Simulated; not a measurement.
Computed results, one entry a study.

### 3-layer puckered GeS (AB) in a perpendicular field

The cell holds 12 atoms: 6 Ge and 6 S. Its edges and angles: a = 3.982 Å, b = 3.701 Å, c = 30.817 Å, α = 90.0°, β = 90.0°, γ = 90.0°. Regions: layer 1: puckered GeS, 4 atoms (2 Ge and 2 S); layer 2: puckered GeS, 4 atoms (2 Ge and 2 S); layer 3: puckered GeS, 4 atoms (2 Ge and 2 S). Vacuum lies along c.

- method: plane-wave DFT, LDA, built-in PAW (and 4 further levels or steps)
- program: unnamed code
- settings of one run: cutoff 420 eV, 10×12×1 k-mesh, Fermi-Dirac occupations, smearing width 0.02585 eV, 3 layers, stack 3-layer puckered GeS (AB), PAW set soft 2
- cost: 9 runs, 17 min in all on 4 threads of Intel Xeon Platinum 8559C (Emerald Rapids), shared host (the runs of this entry)
- notes: The program’s warnings: xc potential rough in thin density. Semilocal functionals give gaps that are too small, and excitons are not included. The field series itself is without spin-orbit coupling.
- gap without field: 0.854 eV
- ionisation energy, upper face: 4.83 eV
- electron affinity, upper face: 3.98 eV
- equivalent conductor thickness, atoms held: 14.5 Å
- largest split over 2k that stays linear in k at 0.1 V/Å: 0 eV Å

The induced dipole equals that of a perfect conductor 14.53 Å thick, while the outer atoms lie 12.82 Å apart; an out-of-plane ε follows only once a thickness t is chosen, by 1 − 1/ε = 14.53 Å / t. The gap goes from 0.85 eV to 0.71 eV at 0.5 V/Å.

[Hosts, paths, dates, database ids (printed as entryN), source tags and the programs' standing remarks are cut or masked in the printed files.]

[Maps of the electrostatic potential energy from the program leave out the sawtooth potential of an applied field or a dipole correction, so their vacuum need not be flat; planar profiles and work functions include it.]
